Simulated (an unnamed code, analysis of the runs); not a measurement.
# Scatterers in a linear C chain, part 2 of 3

Which defect blocks the current most, and in which spin?

unnamed code; DFT RPBE, plane waves, PAW; relaxation of a chain's period (the session's first sound run).

So far, transmission at the energy nearest the Fermi level, one spin: step 5 (the open system, defect one C replaced by Al) 0.468.

## (7) Relaxation of the scattering region, defect one C replaced by Cd

This step: DFT RPBE, plane waves, PAW; relaxation of a junction in a chain, ends held (unnamed code).

System of this step: linear C chain, one C replaced by Cd. The cell holds 16 atoms: 15 C and 1 Cd. Its edges and angles: a = 7.500 Å, b = 7.500 Å, c = 21.812 Å, α = 90.0°, β = 90.0°, γ = 90.0°. Regions: held atoms, 7 atoms (7 C); free atoms, 9 atoms (8 C and 1 Cd). Vacuum lies along a and b. The structure's axis is c.

File input.yaml:

```yaml
crystal:
  lattice:
    - [7.5, 0.0, 0.0]
    - [0.0, 7.5, 0.0]
    - [0.0, 0.0, 21.8116434934]
  atoms:
    - { symbol: C, position: [0.5, 0.5, 0.0] }
    - { symbol: C, position: [0.5, 0.5, 0.058992699] }
    - { symbol: C, position: [0.5, 0.5, 0.117985398] }
    - { symbol: C, position: [0.5, 0.5, 0.176978097] }
    - { symbol: C, position: [0.5, 0.5, 0.235970796] }
    - { symbol: C, position: [0.5, 0.5, 0.294963495] }
    - { symbol: C, position: [0.5, 0.5, 0.353956194] }
    - { symbol: C, position: [0.5, 0.5, 0.412948893] }
    - { symbol: Cd, position: [0.5, 0.5, 0.5] }
    - { symbol: C, position: [0.5, 0.5, 0.587051107] }
    - { symbol: C, position: [0.5, 0.5, 0.646043806] }
    - { symbol: C, position: [0.5, 0.5, 0.705036505] }
    - { symbol: C, position: [0.5, 0.5, 0.764029204] }
    - { symbol: C, position: [0.5, 0.5, 0.823021903] }
    - { symbol: C, position: [0.5, 0.5, 0.882014602] }
    - { symbol: C, position: [0.5, 0.5, 0.941007301] }
kpoints:
  mp_grid: { grid: [1, 1, 3] }
scf:
  occupations: { method: fermi_dirac, width: 0.05 }
hamiltonian:
  xc: rpbe
relax:
  constraints: [{ sites: [0, 1, 2, 3, 13, 14, 15] }]
  f_tol: 0.03
  max_steps: 40
```

Command:

```bash
$ dft run input.yaml --threads 4 --pin off --max-ram 8192MiB --backend cpu --events-out ev --progress --plain --runs-dir out
```

The job ended after 13 s (4 threads of Arm Neoverse V1, shared host; peak memory 1.2 GiB; 48 s of CPU time).

The steps of the relaxation:

| step | energy less that of the first step (eV) | largest force component (eV/Å) |
| --- | --- | --- |
| 1 | 0.0000 | 4.3430 |
| 2 | -0.3067 | 1.4730 |
| 3 | -0.3409 | 0.1384 |
| 4 | -0.3413 | 0.0095 |
| 5 | -0.3413 | 0.0095 |

Forces are held to the 16 operations that the run works with; a distortion that breaks them can't arise in this run.

The atoms that moved most (Å):

| atom | dx | dy | dz | length |
| --- | --- | --- | --- | --- |
| C8 | 0.000 | 0.000 | -0.061 | 0.061 |
| C10 | 0.000 | 0.000 | 0.061 | 0.061 |
| C6 | 0.000 | 0.000 | -0.036 | 0.036 |
| C12 | 0.000 | 0.000 | 0.036 | 0.036 |
| C7 | 0.000 | 0.000 | -0.013 | 0.013 |
| C11 | 0.000 | 0.000 | 0.013 | 0.013 |

Numbers from this step:

```yaml
energy_at_zero_smearing: -12030.7558 eV
```

The largest force component on a free atom ends at 0.009 eV/Å, under the limit of 0.03. Cd ends nearest to C at 1.96 Å and C at 1.96 Å.

## (8) Transmission between the leads, defect one C replaced by Cd

This step: DFT RPBE, plane waves, PAW; transmission of a junction in a chain (unnamed code).

The transmission is computed for this geometry in the same way.

File input.yaml:

```yaml
crystal:
  lattice:
    - [7.5, 0.0, 0.0]
    - [0.0, 7.5, 0.0]
    - [0.0, 0.0, 21.8116434934]
  atoms:
    - { symbol: C, position: [0.5, 0.5, 0.0] }
    - { symbol: C, position: [0.5, 0.5, 0.058992699] }
    - { symbol: C, position: [0.5, 0.5, 0.117985398] }
    - { symbol: C, position: [0.5, 0.5, 0.176978097] }
    - { symbol: C, position: [0.5, 0.5, 0.2360542624] }
    - { symbol: C, position: [0.5, 0.5, 0.2932997054] }
    - { symbol: C, position: [0.5, 0.5, 0.3533732169] }
    - { symbol: C, position: [0.5, 0.5, 0.4101482639] }
    - { symbol: Cd, position: [0.5, 0.5, 0.5] }
    - { symbol: C, position: [0.5, 0.5, 0.5898517361] }
    - { symbol: C, position: [0.5, 0.5, 0.6466267831] }
    - { symbol: C, position: [0.5, 0.5, 0.7067002946] }
    - { symbol: C, position: [0.5, 0.5, 0.7639457376] }
    - { symbol: C, position: [0.5, 0.5, 0.823021903] }
    - { symbol: C, position: [0.5, 0.5, 0.882014602] }
    - { symbol: C, position: [0.5, 0.5, 0.941007301] }
kpoints:
  mp_grid: { grid: [1, 1, 6] }
scf:
  occupations: { method: fermi_dirac, width: 0.05 }
hamiltonian:
  xc: rpbe
output:
  transmission:
    e_range: [-2, 2]
    de: 0.035
    kmesh: [1, 1]
    reduced_basis: true
    leads: [[15, 0]]
  dos: { projected: true, e_range: [-4, 3] }
  write_potential: true
  write_density: true
  volumetric_format: npy
```

It took 21 s on 4 threads; peak memory 1.8 GiB; 78 s of CPU time.

This step gave:

```
energy at zero smearing                                      : -12030.7574 eV
transmission at the energy nearest the Fermi level, one spin : 0.1596
step of the lead's Hamiltonian                               : 13.8 meV
conductance of the junction                                  : 0.1599 G₀
```

The transmission, one spin by energy, zero at the Fermi level:

energy (eV), transmission, one spin and a bar from the least value:
```
   -2.000      0.131 
   -1.790      0.129 
   -1.615      0.128 
   -1.405      0.127 
   -1.195      0.127 
   -0.985      0.129 
   -0.810      0.132 
   -0.600      0.136 #
   -0.390      0.142 #
   -0.215      0.149 ##
   -0.005      0.160 ##
    0.205      0.173 ###
    0.415      0.191 ####
    0.590      0.210 ######
    0.800      0.239 ########
    1.010      0.276 ##########
    1.185      0.316 #############
    1.395      0.378 #################
    1.605      0.457 #######################
    1.815      0.560 ##############################
```

The open channels of the lead, one spin stays at 2 for energy from -2 to 1.99 eV.

Projected DOS an atom over height of the atomic layer and energy from the Fermi level. Layers: C C C C C C C C Cd C C C C C C C (hydrogen named only where alone); broadened by a Gaussian of 0.15 eV, since few k-points sample the long cell.

Values in states/eV, 22 rows by 16 columns, each cell a mean:
```
0.84 0.06 0.71 0.29 0.41 0.54 0.18 0.78 0.02 0.78 0.18 0.54 0.41 0.29 0.71 0.06
0.38 0.02 0.33 0.11 0.20 0.22 0.10 0.36 0.00 0.36 0.10 0.22 0.20 0.11 0.33 0.02
0.03 0.00 0.03 0.01 0.02 0.02 0.01 0.03 0.00 0.03 0.01 0.02 0.02 0.01 0.03 0.00
0.00 0.00 0.00 0.00 0.00 0.00 0.00 0.00 0.00 0.00 0.00 0.00 0.00 0.00 0.00 0.00
0.00 0.15 0.00 0.16 0.00 0.14 0.00 0.13 0.01 0.13 0.00 0.14 0.00 0.16 0.00 0.15
0.01 0.90 0.01 0.91 0.01 0.81 0.02 0.77 0.03 0.77 0.02 0.81 0.01 0.91 0.01 0.90
0.01 0.86 0.01 0.87 0.01 0.77 0.02 0.76 0.02 0.76 0.02 0.77 0.01 0.87 0.01 0.86
0.00 0.13 0.00 0.14 0.00 0.12 0.00 0.12 0.00 0.12 0.00 0.12 0.00 0.14 0.00 0.13
0.00 0.00 0.00 0.00 0.00 0.00 0.00 0.00 0.00 0.00 0.00 0.00 0.00 0.00 0.00 0.00
0.12 0.01 0.10 0.04 0.06 0.07 0.03 0.10 0.01 0.10 0.03 0.07 0.06 0.04 0.10 0.01
0.88 0.04 0.74 0.28 0.43 0.55 0.18 0.79 0.03 0.79 0.18 0.55 0.43 0.28 0.74 0.04
0.88 0.04 0.74 0.30 0.41 0.57 0.16 0.82 0.02 0.82 0.16 0.57 0.41 0.30 0.74 0.04
0.12 0.01 0.10 0.04 0.06 0.08 0.02 0.12 0.00 0.12 0.02 0.08 0.06 0.04 0.10 0.01
0.00 0.05 0.03 0.01 0.06 0.01 0.04 0.05 0.00 0.05 0.04 0.01 0.06 0.01 0.03 0.05
0.01 0.56 0.32 0.11 0.64 0.08 0.45 0.63 0.03 0.63 0.45 0.08 0.64 0.11 0.32 0.56
0.01 0.82 0.48 0.15 0.93 0.13 0.63 0.94 0.04 0.94 0.63 0.13 0.93 0.15 0.48 0.82
0.01 0.16 0.10 0.04 0.18 0.03 0.13 0.19 0.01 0.19 0.13 0.03 0.18 0.04 0.10 0.16
0.32 0.10 0.06 0.32 0.14 0.03 0.34 0.25 0.01 0.25 0.34 0.03 0.14 0.32 0.06 0.10
1.06 0.32 0.18 1.05 0.47 0.08 1.10 0.85 0.04 0.85 1.10 0.08 0.47 1.05 0.18 0.32
0.41 0.13 0.08 0.41 0.19 0.03 0.44 0.34 0.01 0.34 0.44 0.03 0.19 0.41 0.08 0.13
0.02 0.18 0.34 0.17 0.01 0.18 0.33 0.16 0.01 0.16 0.33 0.18 0.01 0.17 0.34 0.18
0.00 0.84 1.59 0.71 0.01 0.85 1.46 0.70 0.04 0.70 1.46 0.85 0.01 0.71 1.59 0.84
```
Columns: height of the atomic layer (Å) from 0 to 20.5 (not evenly spaced); rows upwards: energy from the Fermi level (eV) from -3.98 to 1.47.

The conductance is 0.160 G₀, with 2 channels a spin open in the lead. The lead's Hamiltonian steps by 13.8 meV, which the program lets pass, though it counts in the error estimate.

## (9) Conductance and thermopower from T(E)

This step: Landauer integrals over the computed T(E), interpolated linearly between its energies (analysis of the runs above).

Numbers from this step:

```
conductance at 300 K, interpolated from T(E) : 0.1600 G₀
thermopower at 300 K                         : -2.623 μV/K
Lorenz number over L0                        : 1.001
```

T(E) held rigid; rough near sharp steps of T(E). The conductance at 300 K by shift of the leads' level:

| shift of the leads' level (eV) | conductance at 300 K (G₀) |
| --- | --- |
| -1.65 | 0.128 |
| -1.55 | 0.127 |
| -1.40 | 0.127 |
| -1.30 | 0.127 |
| -1.20 | 0.128 |
| -1.10 | 0.128 |
| -0.95 | 0.130 |
| -0.85 | 0.131 |
| -0.75 | 0.133 |
| -0.65 | 0.135 |
| -0.50 | 0.139 |
| -0.40 | 0.142 |
| -0.30 | 0.146 |
| -0.15 | 0.152 |
| -0.05 | 0.157 |
| 0.05 | 0.163 |
| 0.15 | 0.169 |
| 0.30 | 0.181 |
| 0.40 | 0.190 |
| 0.50 | 0.200 |
| 0.65 | 0.218 |
| 0.75 | 0.231 |
| 0.85 | 0.247 |
| 0.95 | 0.265 |
| 1.10 | 0.296 |
| 1.20 | 0.321 |
| 1.30 | 0.348 |
| 1.40 | 0.380 |
| 1.55 | 0.435 |
| 1.65 | 0.478 |

T(E) held rigid; rough near sharp steps of T(E). Thermopower at 300 K against shift of the leads' level:

| shift of the leads' level (eV) | thermopower at 300 K (μV/K) |
| --- | --- |
| -1.65 | 0.327 |
| -1.55 | 0.207 |
| -1.40 | -3.4e-4 |
| -1.30 | -0.151 |
| -1.20 | -0.309 |
| -1.10 | -0.471 |
| -0.95 | -0.722 |
| -0.85 | -0.894 |
| -0.75 | -1.07 |
| -0.65 | -1.25 |
| -0.50 | -1.54 |
| -0.40 | -1.74 |
| -0.30 | -1.94 |
| -0.15 | -2.27 |
| -0.05 | -2.50 |
| 0.05 | -2.74 |
| 0.15 | -3.00 |
| 0.30 | -3.39 |
| 0.40 | -3.66 |
| 0.50 | -3.94 |
| 0.65 | -4.37 |
| 0.75 | -4.66 |
| 0.85 | -4.95 |
| 0.95 | -5.24 |
| 1.10 | -5.67 |
| 1.20 | -5.95 |
| 1.30 | -6.21 |
| 1.40 | -6.46 |
| 1.55 | -6.79 |
| 1.65 | -6.97 |

The two levels move by half the bias each and T(E) is held rigid. Current from the zero-bias T(E) against bias:

| bias (V) | current from the zero-bias T(E) (μA) |
| --- | --- |
| 0.000 | 0 |
| 0.100 | 1.24 |
| 0.200 | 2.48 |
| 0.300 | 3.72 |
| 0.400 | 4.97 |
| 0.500 | 6.23 |
| 0.600 | 7.49 |
| 0.700 | 8.76 |
| 0.800 | 10.0 |
| 0.900 | 11.3 |
| 1.000 | 12.6 |
| 1.100 | 14.0 |
| 1.200 | 15.3 |
| 1.300 | 16.6 |
| 1.400 | 18.0 |
| 1.500 | 19.4 |
| 1.600 | 20.9 |
| 1.700 | 22.3 |
| 1.800 | 23.8 |
| 1.900 | 25.3 |
| 2.000 | 26.8 |

The thermopower is -2.62 μV/K. The Lorenz ratio is 1.00, where the Wiedemann-Franz law gives 1. Moving the level by up to 0.1 eV either way gives -2.9 to -2.4 μV/K.

## (10) Transmission, defect one atom moved sideways, not relaxed

This step: DFT RPBE, plane waves, PAW; transmission of a junction in a chain (unnamed code).

System of this step: linear C chain, one atom moved sideways, not relaxed. The cell holds 16 atoms: 16 C. Its edges and angles: a = 7.500 Å, b = 7.500 Å, c = 20.588 Å, α = 90.0°, β = 90.0°, γ = 90.0°. Regions: held atoms, 8 atoms (8 C); free atoms, 8 atoms (8 C). Vacuum lies along a and b. The structure's axis is c.

input.yaml, the sections that differ from step 8:

```yaml
crystal:
  lattice:
    - [7.5, 0.0, 0.0]
    - [0.0, 7.5, 0.0]
    - [0.0, 0.0, 20.5876434934]
  atoms:
    - { symbol: C, position: [0.5, 0.5, 0.0] }
    - { symbol: C, position: [0.5, 0.5, 0.0625] }
    - { symbol: C, position: [0.5, 0.5, 0.125] }
    - { symbol: C, position: [0.5, 0.5, 0.1875] }
    - { symbol: C, position: [0.5, 0.5, 0.25] }
    - { symbol: C, position: [0.5, 0.5, 0.3125] }
    - { symbol: C, position: [0.5, 0.5, 0.375] }
    - { symbol: C, position: [0.5, 0.5, 0.4375] }
    - { symbol: C, position: [0.553333333, 0.5, 0.5] }
    - { symbol: C, position: [0.5, 0.5, 0.5625] }
    - { symbol: C, position: [0.5, 0.5, 0.625] }
    - { symbol: C, position: [0.5, 0.5, 0.6875] }
    - { symbol: C, position: [0.5, 0.5, 0.75] }
    - { symbol: C, position: [0.5, 0.5, 0.8125] }
    - { symbol: C, position: [0.5, 0.5, 0.875] }
    - { symbol: C, position: [0.5, 0.5, 0.9375] }
# kpoints, scf, hamiltonian, output: as in step 8
```

The job ended after 20 s (4 threads; peak memory 1.2 GiB).

Numbers from this step:

| Quantity | Value |
| --- | --- |
| energy at zero smearing | -4021.2780 eV |
| transmission at the energy nearest the Fermi level, one spin | 1.988 |
| step of the lead's Hamiltonian | 4.1 meV |
| conductance of the junction | 1.987 G₀ |

Table of transmission, one spin by energy, zero at the Fermi level:

| energy (eV) | transmission, one spin |
| --- | --- |
| -2.000 | 1.99 |
| -1.895 | 1.99 |
| -1.790 | 1.99 |
| -1.685 | 1.99 |
| -1.615 | 1.99 |
| -1.510 | 1.99 |
| -1.405 | 1.99 |
| -1.300 | 1.99 |
| -1.195 | 1.99 |
| -1.090 | 1.99 |
| -0.985 | 1.99 |
| -0.915 | 1.99 |
| -0.810 | 1.99 |
| -0.705 | 1.99 |
| -0.600 | 1.99 |
| -0.495 | 1.99 |
| -0.390 | 1.99 |
| -0.285 | 1.99 |
| -0.215 | 1.99 |
| -0.110 | 1.99 |
| -0.005 | 1.99 |
| 0.100 | 1.99 |
| 0.205 | 1.99 |
| 0.310 | 1.98 |
| 0.415 | 1.98 |
| 0.485 | 1.98 |
| 0.590 | 1.98 |
| 0.695 | 1.98 |
| 0.800 | 1.97 |
| 0.905 | 1.97 |
| 1.010 | 1.97 |
| 1.115 | 1.96 |
| 1.185 | 1.96 |
| 1.290 | 1.96 |
| 1.395 | 1.95 |
| 1.500 | 1.95 |
| 1.605 | 1.95 |
| 1.710 | 1.94 |
| 1.815 | 1.94 |
| 1.885 | 1.93 |

The open channels of the lead, one spin stays at 2 for energy from -2 to 1.99 eV.

Projected DOS an atom over height of the atomic layer and energy from the Fermi level. Layers: C C C C C C C C C C C C C C C C (hydrogen named only where alone); broadened by a Gaussian of 0.15 eV, since few k-points sample the long cell.

Ten even steps from '_' (0.132 states/eV) to '@' (0.496 states/eV), each cell a mean:
```
______________......____________
__..__..__..__..--..__..__..__..
__::__::........==........::__::
................--..............
..............::--::............
__..__..__..__::::::__..__..__..
................::..............
::..::..::..::::==::::..::..::..
::..::..::..::::--::::..::..::..
::..::::::::::::--::::::::::::..
::..::..::::..::--::..::::..::..
::::::::::::::::==::::::::::::::
::::::::::::::::++::::::::::::::
--::::--::--::--++--::--::--::::
::::::::--::::--==--::::--::::::
::--------------++--------------
--====--==----==**==----==--====
--====--====--==##==--====--====
====--====--==++**++==--====--==
**==--**++--++******++--++**--==
%%++--**##====##@@##====##**--++
++==++++====++**##**++====++++==
```
Columns: height of the atomic layer (Å) from 0 to 19.3; rows upwards: energy from the Fermi level (eV) from -3.98 to 1.47.

The conductance is 1.99 G₀, with 2 channels a spin open in the lead. The lead's Hamiltonian steps by 4.1 meV, which the program lets pass, though it counts in the error estimate.

## (11) Conductance and thermopower from T(E)

This step: Landauer integrals over the computed T(E), interpolated linearly between its energies (analysis of the runs above).

This step gave:

```
conductance at 300 K, interpolated from T(E) : 1.987 G₀
thermopower at 300 K                         : 0.03337 μV/K
Lorenz number over L0                        : 0.9994
```

T(E) held rigid; rough near sharp steps of T(E). Table of conductance at 300 K by shift of the leads' level:

| shift of the leads' level (eV) | conductance at 300 K (G₀) |
| --- | --- |
| -1.65 | 1.99 |
| -1.55 | 1.99 |
| -1.40 | 1.99 |
| -1.30 | 1.99 |
| -1.20 | 1.99 |
| -1.10 | 1.99 |
| -0.95 | 1.99 |
| -0.85 | 1.99 |
| -0.75 | 1.99 |
| -0.65 | 1.99 |
| -0.50 | 1.99 |
| -0.40 | 1.99 |
| -0.30 | 1.99 |
| -0.15 | 1.99 |
| -0.05 | 1.99 |
| 0.05 | 1.99 |
| 0.15 | 1.99 |
| 0.30 | 1.98 |
| 0.40 | 1.98 |
| 0.50 | 1.98 |
| 0.65 | 1.98 |
| 0.75 | 1.97 |
| 0.85 | 1.97 |
| 0.95 | 1.97 |
| 1.10 | 1.96 |
| 1.20 | 1.96 |
| 1.30 | 1.96 |
| 1.40 | 1.95 |
| 1.55 | 1.95 |
| 1.65 | 1.94 |

(Continued in part 3 of 3.)

[Logs are printed without paths, hosts, clocks, repeated set-up lines and the standing remarks that a program may print on its own settings, such as how far it seeks lower states.]

[Hosts, paths, dates, database ids (printed as entryN), source tags and the programs' standing remarks are cut or masked in the printed files.]
